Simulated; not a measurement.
# Ta wire along [100], 8 atoms a period: bands by functional and under strain

Aim: is the Ta wire along [100], 8 atoms a period a metal or a semiconductor?

Calculated with an electronic-structure code; DFT PBE, plane waves, PAW; relaxation of a wire's period, in the first sound run; inputs show where later runs differ.

Report form: the programs' logs are mostly left out.

### 1. The starting structure

The cell holds 8 atoms: 8 Ta. Its edges and angles: a = 11.780 Å, b = 11.780 Å, c = 3.320 Å, α = 90.0°, β = 90.0°, γ = 90.0°. Vacuum lies along a and b. The structure's axis is c.

Coordinates:

```cif
data_structure
_symmetry_space_group_name_H-M 'P 1'
_symmetry_Int_Tables_number 1
_cell_length_a 11.7800
_cell_length_b 11.7800
_cell_length_c 3.3200
_cell_angle_alpha 90.000
_cell_angle_beta 90.000
_cell_angle_gamma 90.000
_cell_volume 460.71
loop_
_atom_site_label
_atom_site_type_symbol
_atom_site_fract_x
_atom_site_fract_y
_atom_site_fract_z
_atom_site_occupancy
Ta1 Ta 0.42954 0.42954 0.00000 1
Ta2 Ta 0.42954 0.71138 0.00000 1
Ta3 Ta 0.71138 0.42954 0.00000 1
Ta4 Ta 0.71138 0.71138 0.00000 1
Ta5 Ta 0.28862 0.28862 0.50000 1
Ta6 Ta 0.28862 0.57046 0.50000 1
Ta7 Ta 0.57046 0.28862 0.50000 1
Ta8 Ta 0.57046 0.57046 0.50000 1
```

### 2. Relaxing the period

Band widths follow the bond lengths, so the wire is relaxed first. The atoms and the third cell vector are free; the box across stays fixed as vacuum. A Fermi-Dirac smearing is set since the result may be a metal. The pressure printed is a third of the stress's trace over the whole box, vacuum included; only the stress along the axis is relaxed.

Contents of input.yaml:

```yaml
crystal:
  lattice:
    - [11.78, 0.0, 0.0]
    - [0.0, 11.78, 0.0]
    - [0.0, 0.0, 3.32]
  atoms:
    - { symbol: Ta, position: [0.429541596, 0.429541596, 0.0] }
    - { symbol: Ta, position: [0.429541596, 0.711375212, 0.0] }
    - { symbol: Ta, position: [0.711375212, 0.429541596, 0.0] }
    - { symbol: Ta, position: [0.711375212, 0.711375212, 0.0] }
    - { symbol: Ta, position: [0.288624788, 0.288624788, 0.5] }
    - { symbol: Ta, position: [0.288624788, 0.570458404, 0.5] }
    - { symbol: Ta, position: [0.570458404, 0.288624788, 0.5] }
    - { symbol: Ta, position: [0.570458404, 0.570458404, 0.5] }
kpoints:
  mp_grid: { grid: [1, 1, 25] }
scf:
  occupations: { method: fermi_dirac, width: 0.05 }
hamiltonian:
  xc: pbe
relax:
  cell: { fix: [a, b, alpha, beta, gamma] }
  max_steps: 60
```

Launch:

```
> dft run input.yaml --threads 8 --pin off --max-ram 16384MiB --backend cpu --events-out ev --progress --plain --runs-dir out
```

Elapsed: 10 s, on 8 threads of AMD EPYC 9R45, shared host; peak memory 1.6 GiB; 73 s of CPU time.

The steps of the relaxation:

```tsv
step	energy less that of the first step (eV)	largest force component (eV/Å)	pressure (GPa)	volume (Å³)
1	0.0000	2.0488	-7.26	460.71
2	-1.7948	0.6297	-1.59	444.89
3	-2.0280	0.8843	1.15	422.45
4	-2.1526	0.1912	-0.21	426.46
5	-2.1585	0.0352	-0.23	424.87
6	-2.1594	0.0176	-0.13	423.73
7	-2.1594	0.0029	-0.12	423.89
8*	-2.1572	0.0027	-0.12	423.89
```

Relaxation steps marked * repeat the geometry before them on a plane-wave basis chosen anew for their cell, so energy and pressure can jump there.

Forces are held to the 8 operations that the run works with; a distortion that breaks them can't arise in this run.

```tsv
cell as run	before	after	change
c (Å)	3.320	3.055	-8.0 %
```

The atoms that moved most (Å, along periodic axes as changes of fractional coordinates times the final cell, across vacuum about the mean position):

```tsv
atom	dx	dy	dz	length
Ta5	0.188	0.188	0.000	0.265
Ta4	-0.188	-0.188	0.000	0.265
Ta6	0.027	-0.015	0.000	0.031
Ta7	-0.015	0.027	0.000	0.031
Ta2	0.015	-0.027	0.000	0.031
Ta3	-0.027	0.015	0.000	0.031
Ta8	-0.020	-0.020	0.000	0.029
Ta1	0.020	0.020	0.000	0.029
```

Numbers from this step:

* energy at zero smearing: -79443.6861 eV
* cell length along the wire: 3.055 Å

The cell's length comes to 3.055 Å with spin left out.

### 3. Bands of the perfect wire

This step: DFT PBE, plane waves, PAW; channels and complex bands of a perfect wire.

At the relaxed period the Bloch states of the perfect wire are found at each energy: those that move forward count the open channels, and those that decay describe how a disturbance dies away inside the wire itself. An energy step of 0.035 eV is under the 0.039 eV that the program asks for its thermal average at 300 K.

Contents of input.yaml:

```yaml
crystal:
  lattice:
    - [11.78, 0.0, 0.0]
    - [0.0, 11.78, 0.0]
    - [0.0, 0.0, 3.0546280825]
  atoms:
    - { symbol: Ta, position: [0.431258484, 0.431258484, 0.0] }
    - { symbol: Ta, position: [0.430804978, 0.709073578, 0.0] }
    - { symbol: Ta, position: [0.709073578, 0.430804978, 0.0] }
    - { symbol: Ta, position: [0.695442242, 0.695442242, 0.0] }
    - { symbol: Ta, position: [0.304557758, 0.304557758, 0.5] }
    - { symbol: Ta, position: [0.290926422, 0.569195022, 0.5] }
    - { symbol: Ta, position: [0.569195022, 0.290926422, 0.5] }
    - { symbol: Ta, position: [0.568741516, 0.568741516, 0.5] }
kpoints:
  mp_grid: { grid: [1, 1, 27] }
  band_path: { path: ["Γ", Z], npoints: 50 }
scf:
  occupations: { method: fermi_dirac, width: 0.05 }
hamiltonian:
  xc: pbe
output:
  transmission:
    e_range: [-2, 2]
    de: 0.035
    kmesh: [1, 1]
    reduced_basis: true
    leads: [[0, 0]]
  dos: { e_range: [-5, 4] }
  write_potential: true
  write_density: true
  volumetric_format: npy
  elf: true
```

Wall time 2.6 min (8 threads); peak memory 4.7 GiB; 17 min of CPU time.

Numbers from this step:

- energy at zero smearing: -79443.6854 eV
- channels at the energy nearest the Fermi level, one spin: 5
- conductance of the lead as this run defines it: 6.784 G₀
- band gap: 0 eV

The open channels of the lead, one spin by energy, zero at the Fermi level:

energy (eV), open channels of the lead, one spin and a bar from the least value:
```
    -2.00        7.0 ########
    -1.90        7.0 ########
    -1.79        5.0 
    -1.69        5.0 
    -1.58        9.0 ###############
    -1.48        5.0 
    -1.37        9.0 ###############
    -1.23        9.0 ###############
    -1.12        6.0 ####
    -1.02        6.0 ####
    -0.92        8.0 ###########
    -0.81        7.0 ########
    -0.70       12.0 ##########################
    -0.60       13.0 ##############################
    -0.49        7.0 ########
    -0.39        6.0 ####
    -0.28        5.0 
    -0.18        9.0 ###############
    -0.07        6.0 ####
    -0.01        5.0 
     0.07       11.0 ######################
     0.17        9.0 ###############
     0.28        9.0 ###############
     0.38        8.0 ###########
     0.48       11.0 ######################
     0.59        8.0 ###########
     0.69       11.0 ######################
     0.80       12.0 ##########################
     0.91       10.0 ###################
     1.01        9.0 ###############
     1.11        8.0 ###########
     1.22       10.0 ###################
     1.36       10.0 ###################
     1.47        8.0 ###########
     1.57        7.0 ########
     1.68        9.0 ###############
     1.78       13.0 ##############################
     1.89        9.0 ###############
     1.99        9.0 ###############
```

The slowest values at each energy, most degenerate partners merged, listed up to 1.5 1/Å. Im kz of the slowest decaying states against energy, zero at the Fermi level:

```tsv
energy (eV)	decay 1 (Å⁻¹)	decay 2 (Å⁻¹)	decay 3 (Å⁻¹)	decay 4 (Å⁻¹)
-2.000	0.143	0.144	0.234	0.236
-1.790	0.0708	0.160	0.175	0.180
-1.615	6.0e-4	0.0476	0.140	0.181
-1.405	0.159	0.176	0.197	0.331
-1.195	0.101	0.154	0.157	0.196
-0.985	0.0557	0.0988	0.121	0.126
-0.810	0.0621	0.0625	0.0822	0.111
-0.600	0.117	0.142	0.207	0.260
-0.390	0.0111	0.0172	0.0650	0.0681
-0.215	0.0211	0.0714	0.122	0.130
-0.005	0.0325	0.0331	0.0635	0.0821
0.205	0.0141	0.0215	0.0422	0.131
0.415	0.0120	0.0663	0.110	0.130
0.590	0.0139	0.0189	0.0398	0.0588
0.800	0.0724	0.0774	0.111	0.135
1.010	0.0432	0.0688	0.0983	0.101
1.185	0.110	0.111	0.129	0.176
1.395	0.0419	0.118	0.131	0.180
1.605	0.0395	0.0520	0.0810	0.0944
1.815	0.0225	0.111	0.120	0.125
```

The electronic bands at the labelled points (eV, zero at the Fermi level):

```tsv
point	band 49	band 50	band 51	band 52	band 53	band 54	band 55	band 56
Γ	-0.35	-0.13	-0.03	0.09	0.10	0.28	0.45	0.57
halfway	-0.75	-0.73	-0.52	-0.42	0.03	0.07	0.11	0.22
Z	-0.45	-0.45	0.00	0.00	0.48	0.48	0.69	0.69
```

Electrostatic potential energy in the ca plane at fractional y = 0.291, with atoms of Ta within 0.2 Å of it. With pseudopotentials it is smooth inside the atoms' cores, unlike the true potential.

Ten even steps from '_' (-61 eV) to '@' (8 eV), each cell a mean:
```
@@@@@@@@@@@@@@@@@@@@@@@@@@@@@@@@
@@@@@@@@@@@@@@@@@@@@@@@@@@@@@@@@
@@@@@@@@@@@@@@@@@@@@@@@@@@@@@@@@
@@@@@@@@@@@@@@@@@@@@@@@@@@@@@@@@
@@@@@@@@@@@@@@@@@@@@@@@@@@@@@@@@
@@@@@@@@@@@@@@@@@@@@@@@@@@@@@@@@
@@@@@@@@@@@@@@@@@@@@@@@@@@@@@@@@
@@@@@@@@@@@@@@%%%%%%@@@@@@@@@@@@
@@@@@@%%%%##**++++++**##%%%%@@@@
@@@@%%##++--..______..--++##%%@@
@@@@%%##++::__________::++##%%@@
@@@@@@%%##**==------==**##%%@@@@
@@@@@@@@@@%%%%%%%%%%%%%%@@@@@@@@
@@@@@@@@@@@@@@@@@@@@@@@@@@@@@@@@
@@@@@@@@%%%%##########%%%%@@@@@@
@@@@%%##**==--......--==**##%%@@
@@@@%%##++::__________::++##%%@@
@@@@%%##**++--::..::--++**##%%@@
@@@@@@@@%%%%####**####%%%%@@@@@@
@@@@@@@@@@@@@@@@@@@@@@@@@@@@@@@@
@@@@@@@@@@@@@@@@@@@@@@@@@@@@@@@@
@@@@@@@@@@@@@@@@@@@@@@@@@@@@@@@@
@@@@@@@@@@@@@@@@@@@@@@@@@@@@@@@@
@@@@@@@@@@@@@@@@@@@@@@@@@@@@@@@@
```
Columns run along c (3.1 Å; values clipped at the 3rd and 97th percentile), rows up along a (11.8 Å). Atoms in or near the plane, at fractional coordinates: Ta at (0.50, 0.30), Ta at (0.50, 0.57).

ELF in the ca plane at fractional y = 0.291, with atoms of Ta within 0.2 Å of it. It is the smooth field of the valence electrons, not physical close to the nuclei.

Ten even steps from '0' (0.00) to '9' (0.72), each cell a mean:
```
0000000000000000
0000000000000000
0000011111110000
0001123444321100
1112356777653211
2234568888865432
5566677777776665
9987543333345789
9864346777643468
6533799656997335
4323798424897323
6532367888763235
6665433333334566
6667666555666766
6654334444433456
6533479888974335
5424898424898424
5534699989996435
7653334454433356
7654321111123456
5443211101112344
2221100000001122
0000000000000000
0000000000000000
```
Columns run along c (3.1 Å), rows up along a (11.8 Å). Atoms in or near the plane, at fractional coordinates: Ta at (0.50, 0.30), Ta at (0.50, 0.57).

Valence density in the ca plane at fractional y = 0.291, with atoms of Ta within 0.2 Å of it. It is the smooth field of the valence electrons, not physical close to the nuclei.

Values in e/Å³, 24 rows by 16 columns, each cell a mean:
```
0.0 0.0 0.0 0.0 0.0 0.0 0.0 0.0 0.0 0.0 0.0 0.0 0.0 0.0 0.0 0.0
0.0 0.0 0.0 0.0 0.0 0.0 0.0 0.0 0.0 0.0 0.0 0.0 0.0 0.0 0.0 0.0
0.0 0.0 0.0 0.0 0.0 0.0 0.0 0.0 0.0 0.0 0.0 0.0 0.0 0.0 0.0 0.0
0.0 0.0 0.0 0.0 0.0 0.0 0.0 0.0 0.0 0.0 0.0 0.0 0.0 0.0 0.0 0.0
0.0 0.0 0.0 0.0 0.0 0.0 0.0 0.0 0.0 0.0 0.0 0.0 0.0 0.0 0.0 0.0
0.1 0.1 0.1 0.1 0.1 0.1 0.1 0.1 0.1 0.1 0.1 0.1 0.1 0.1 0.1 0.1
0.1 0.1 0.1 0.1 0.1 0.1 0.1 0.1 0.1 0.1 0.1 0.1 0.1 0.1 0.1 0.1
0.2 0.2 0.2 0.2 0.2 0.2 0.2 0.2 0.2 0.2 0.2 0.2 0.2 0.2 0.2 0.2
0.2 0.2 0.3 0.3 0.5 0.8 1.2 1.6 1.8 1.6 1.2 0.8 0.5 0.3 0.3 0.2
0.3 0.3 0.4 0.6 1.4 2.8 3.9 4.2 4.1 4.2 3.9 2.8 1.4 0.6 0.4 0.3
0.3 0.3 0.3 0.7 1.7 3.2 4.3 4.2 3.9 4.2 4.3 3.2 1.7 0.7 0.3 0.3
0.2 0.2 0.3 0.3 0.6 1.2 1.9 2.5 2.7 2.5 1.9 1.2 0.6 0.3 0.3 0.2
0.2 0.2 0.2 0.2 0.3 0.3 0.4 0.4 0.5 0.4 0.4 0.3 0.3 0.2 0.2 0.2
0.2 0.2 0.2 0.2 0.2 0.2 0.3 0.3 0.3 0.3 0.3 0.2 0.2 0.2 0.2 0.2
0.2 0.2 0.2 0.3 0.3 0.4 0.6 0.8 0.8 0.8 0.6 0.4 0.3 0.3 0.2 0.2
0.2 0.3 0.3 0.5 0.9 1.9 2.9 3.5 3.7 3.5 2.9 1.9 0.9 0.5 0.3 0.3
0.3 0.3 0.4 0.7 1.7 3.3 4.4 4.3 4.0 4.3 4.4 3.3 1.7 0.7 0.4 0.3
0.2 0.2 0.3 0.4 1.0 1.9 3.0 3.5 3.7 3.5 3.0 1.9 1.0 0.4 0.3 0.2
0.1 0.1 0.1 0.2 0.2 0.3 0.5 0.7 0.7 0.7 0.5 0.3 0.2 0.2 0.1 0.1
0.1 0.1 0.1 0.1 0.1 0.1 0.1 0.1 0.1 0.1 0.1 0.1 0.1 0.1 0.1 0.1
0.0 0.0 0.0 0.0 0.0 0.0 0.0 0.0 0.0 0.0 0.0 0.0 0.0 0.0 0.0 0.0
0.0 0.0 0.0 0.0 0.0 0.0 0.0 0.0 0.0 0.0 0.0 0.0 0.0 0.0 0.0 0.0
0.0 0.0 0.0 0.0 0.0 0.0 0.0 0.0 0.0 0.0 0.0 0.0 0.0 0.0 0.0 0.0
0.0 0.0 0.0 0.0 0.0 0.0 0.0 0.0 0.0 0.0 0.0 0.0 0.0 0.0 0.0 0.0
```
Columns run along c (3.1 Å), rows up along a (11.8 Å). Atoms in or near the plane, at fractional coordinates: Ta at (0.50, 0.30), Ta at (0.50, 0.57).

By hand: the program gives 3.7881 × 10^14 S/m² over the cell's cross-section of 138.77 Å² = 1.388 × 10^-18 m², so one cell conducts 5.257 × 10^-4 S. Divided by G0 = 2e²/h = 7.748 × 10^-5 S this is 6.78 G0, a resistance of 1.90 kΩ.

At the computed energy nearest the Fermi level there are 5 channels a spin, and the thermal average gives 6.78 G₀.

### 4. Another level of theory, level LDA, cutoff 420 eV

This step: DFT LDA, plane waves, PAW; bands of a perfect wire at the PBE geometry.

The atoms stay at the PBE geometry and the functional changes. At fixed atoms LDA and the gradient-corrected functionals usually give like bands; this run checks that. Against the first PBE run of this kind, the mesh along the wire has 20 points against 27.

input.yaml, the sections that differ from step 3:

```yaml
kpoints:
  mp_grid: { grid: [1, 1, 20] }
  band_path: { path: ["Γ", Z], npoints: 50 }
hamiltonian:
  xc: lda
# crystal, scf: as in step 3
# output: removed
```

The job ended after 2.9 s (8 threads; peak memory 1.6 GiB).

This step gave:

| Quantity | Value |
| --- | --- |
| energy at zero smearing | -77444.7925 eV |

Electronic bands along the path, in eV, zero at the Fermi level:

```tsv
point	band 49	band 50	band 51	band 52	band 53	band 54	band 55	band 56
Γ	-0.36	-0.09	-0.03	0.05	0.06	0.27	0.44	0.55
halfway	-0.75	-0.74	-0.52	-0.41	0.02	0.06	0.10	0.20
Z	-0.43	-0.43	0.01	0.01	0.47	0.47	0.72	0.72
```

Bands cross the Fermi level, as under PBE at the relaxed period.

### 5. Levels at the same atoms, level PBEsol, cutoff 420 eV

This step: DFT PBEsol, plane waves, PAW; bands of a perfect wire at the PBE geometry.

input.yaml, as its differences from that of step 4:

```diff
@@ -20,2 +20,2 @@
 hamiltonian:
-  xc: lda
+  xc: pbesol
```

It took 3 s on 8 threads; peak memory 1.6 GiB.

Bands cross the Fermi level, as under PBE at the relaxed period.

### 6. Another level of theory, level r2SCAN, cutoff 500 eV

This step: DFT r2SCAN, plane waves, PAW; bands of a perfect wire at the PBE geometry.

The atoms stay at the PBE geometry and the functional changes. r2SCAN also reads the kinetic-energy density; it often gives larger moments and wider gaps than PBE, at a higher cost. Against the first PBE run of this kind, the cutoff is 500 eV against 420 and the mesh along the wire has 20 points against 27.

input.yaml, as its differences from that of step 5:

```diff
@@ -20,2 +20,2 @@
 hamiltonian:
-  xc: pbesol
+  xc: r2scan
```

Wall time 5.9 s (8 threads); peak memory 2.5 GiB; 44 s of CPU time.

Bands cross the Fermi level, as under PBE at the relaxed period.

### 7. With spin-orbit coupling

This step: DFT PBE, plane waves, fully relativistic PAW; bands of a perfect wire with spin-orbit coupling.

Spin-orbit coupling mixes the spins and splits bands that cross or touch without it, so it can open or close channels. Fully relativistic datasets take the place of the scalar ones. Against the first PBE run of this kind, the mesh along the wire has 17 points against 27.

input.yaml, as its differences from that of step 6:

```diff
@@ -15,3 +15,3 @@
 kpoints:
-  mp_grid: { grid: [1, 1, 20] }
+  mp_grid: { grid: [1, 1, 17] }
   band_path: { path: ["Γ", Z], npoints: 50 }
@@ -20,2 +20,6 @@
 hamiltonian:
-  xc: r2scan
+  xc: pbe
+  pseudopotentials: { kind: paw_fr }
+magnetization:
+  noncollinear: true
+  spin_orbit: true
```

The job ended after 34 s (8 threads; peak memory 6.1 GiB; 4.4 min of CPU time).

Numbers from this step:

- energy at zero smearing: -79624.1796 eV

Electronic bands along the path, in eV, zero at the Fermi level:

```tsv
point	band 101	band 102	band 103	band 104	band 105	band 106	band 107	band 108
Γ	-0.01	-0.01	0.11	0.11	0.11	0.11	0.27	0.27
halfway	-0.50	-0.50	-0.39	-0.39	0.01	0.01	0.07	0.07
Z	0.00	0.00	0.00	0.00	0.49	0.49	0.49	0.49
```

Bands cross the Fermi level, as under PBE at the relaxed period, with no moment.

### 8. At a strained period, period over the relaxed period 0.97, k-mesh 1×1×21

This step: DFT PBE, plane waves, PAW; relaxation at a fixed period.

The period is set to 0.97 times the relaxed one and the atoms relax within it: strain changes bond lengths and angles, which shifts the bands against each other. Against the first PBE run of this kind, the mesh along the wire has 21 points against 27.

The cell differs from the one that the last finished run ended in (c 3.055 → 2.963 Å).

input.yaml, as its differences from that of step 7:

```diff
@@ -4,3 +4,3 @@
     - [0.0, 11.78, 0.0]
-    - [0.0, 0.0, 3.0546280825]
+    - [0.0, 0.0, 2.9629892401]
   atoms:
@@ -15,3 +15,3 @@
 kpoints:
-  mp_grid: { grid: [1, 1, 17] }
+  mp_grid: { grid: [1, 1, 21] }
   band_path: { path: ["Γ", Z], npoints: 50 }
@@ -21,5 +21,6 @@
   xc: pbe
-  pseudopotentials: { kind: paw_fr }
-magnetization:
-  noncollinear: true
-  spin_orbit: true
+relax:
+  max_steps: 40
+  f_tol: 0.02
+output:
+  stress: true
```

Wall time 7.3 s (8 threads); peak memory 1.6 GiB.

[end of part 1 of 2]

[Logs are printed without paths, hosts, clocks, repeated set-up lines and the standing remarks that a program may print on its own settings, such as how far it seeks lower states.]

[Hosts, paths, dates, database ids (printed as entryN), source tags and the programs' standing remarks are cut or masked in the printed files.]
